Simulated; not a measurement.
Computed results, one entry a study.

**Lattice dynamics of CaTi2 (built on the sites of a database entry of MgZr2)**

The structure is trigonal, space group R-3m (No. 166). Conventional cell: a = 3.106 Å, b = 3.106 Å, c = 23.112 Å, α = 90.00°, β = 90.00°, γ = 120.00°. Ca has 6 Ca at 3.11 Å and 6 Ti at 3.34 Å nearest. Nearest to Ti lie 9 Ti at 2.74 to 3.11 Å and 3 Ca at 3.34 Å. Farther neighbours are not listed.

- method: DFT PBEsol, scalar-relativistic, plane waves, PAW
- program: unnamed code
- settings of one run: cutoff 420 eV, 15×15×15 k-mesh, Methfessel-Paxton occupations, smearing width 0.2 eV
- cost: 4 runs, 3.1 min in all on 8 threads of Intel Xeon Platinum 8488C (Sapphire Rapids), shared host (the runs of this entry)
- notes: The structure was built from a prototype and need not be the compound’s stable phase. With no gap, or one that is small against the smearing, the frequencies hang on the k mesh and the smearing, most of all near Kohn anomalies. The starting cell was built on a prototype and not taken from a measurement, so the phase need not exist. These are harmonic frequencies at zero temperature: anharmonic shifts, linewidths and thermal expansion are left out.
- space group after relaxation (within 0.01 Å): R-3m
- volume per atom: 21.5 Å³
- electronic character: no gap on this mesh
- highest optical mode at the zone centre (no LO-TO term): 290 cm⁻¹
- lowest optical zone-centre mode: 40.4 cm⁻¹
- imaginary modes at Γ (the only wavevector solved): none

The structure is stable against zone-centre distortions, since no mode there is imaginary; other wavevectors were not solved, so zone-boundary instabilities are untested. The optical modes at Γ span 40 to 290 cm⁻¹.

[Hosts, paths, dates, database ids (printed as entryN), source tags and the programs' standing remarks are cut or masked in the printed files.]
